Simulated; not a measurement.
## C(111) slab, H on the bottom face (144 atoms): a reference run and its variants

The cell holds 144 atoms: 128 C and 16 H. Its edges and angles: a = 10.089 Å, b = 10.089 Å, c = 17.783 Å, α = 90.0°, β = 90.0°, γ = 120.0°. It derives from C (diamond-structure). Diamond-structure C (a = 3.567 Å), (111) slab of 8 atomic planes, 4 x 4 surface cells, H on the broken bonds of the bottom face, 10 Å of vacuum; displaced by a Gaussian of 0.02 Å. Regions: slab, 128 atoms (128 C); hydrogen, 16 atoms (16 H). Vacuum lies along c.

Geometry: as built.

Reference run: Kohn-Sham DFT, PBE+D3(BJ), PAW (set soft_2), plane waves, cutoff 420 eV, k-mesh 2×2×1, fermi-dirac smearing of 0.025 eV.

```
r.m.s. force component                           : 1.535 eV/Å
spacing of highest filled and lowest empty level : 0.0105 eV
SCF cycles                                       : 23
time                                             : 3.1 min on 4 threads of Arm Neoverse V2, shared host
```

Variants, in no order:
A. cutoff 250 eV
B. Γ point alone
C. support functions medium

Q: Order the variants from the smallest to the largest r.m.s. change of the forces.

C, B, A.

```
                    variant  Δ force, r.m.s. (meV/Å)  share of r.m.s. force (%)
C. support functions medium                     2.50                      0.163
           B. Γ point alone                     57.5                       3.75
           A. cutoff 250 eV                      145                       9.42
```

The slab bears a dipole and has periodic images along its normal, so a spurious field crosses the vacuum. The main run has no spin polarisation, so any moments at edges, vacancies or dangling bonds can't form in it.

[Logs are printed without paths, hosts, clocks, repeated set-up lines and the standing remarks that a program may print on its own settings, such as how far it seeks lower states.]

[Hosts, paths, dates, database ids (printed as entryN), source tags and the programs' standing remarks are cut or masked in the printed files.]
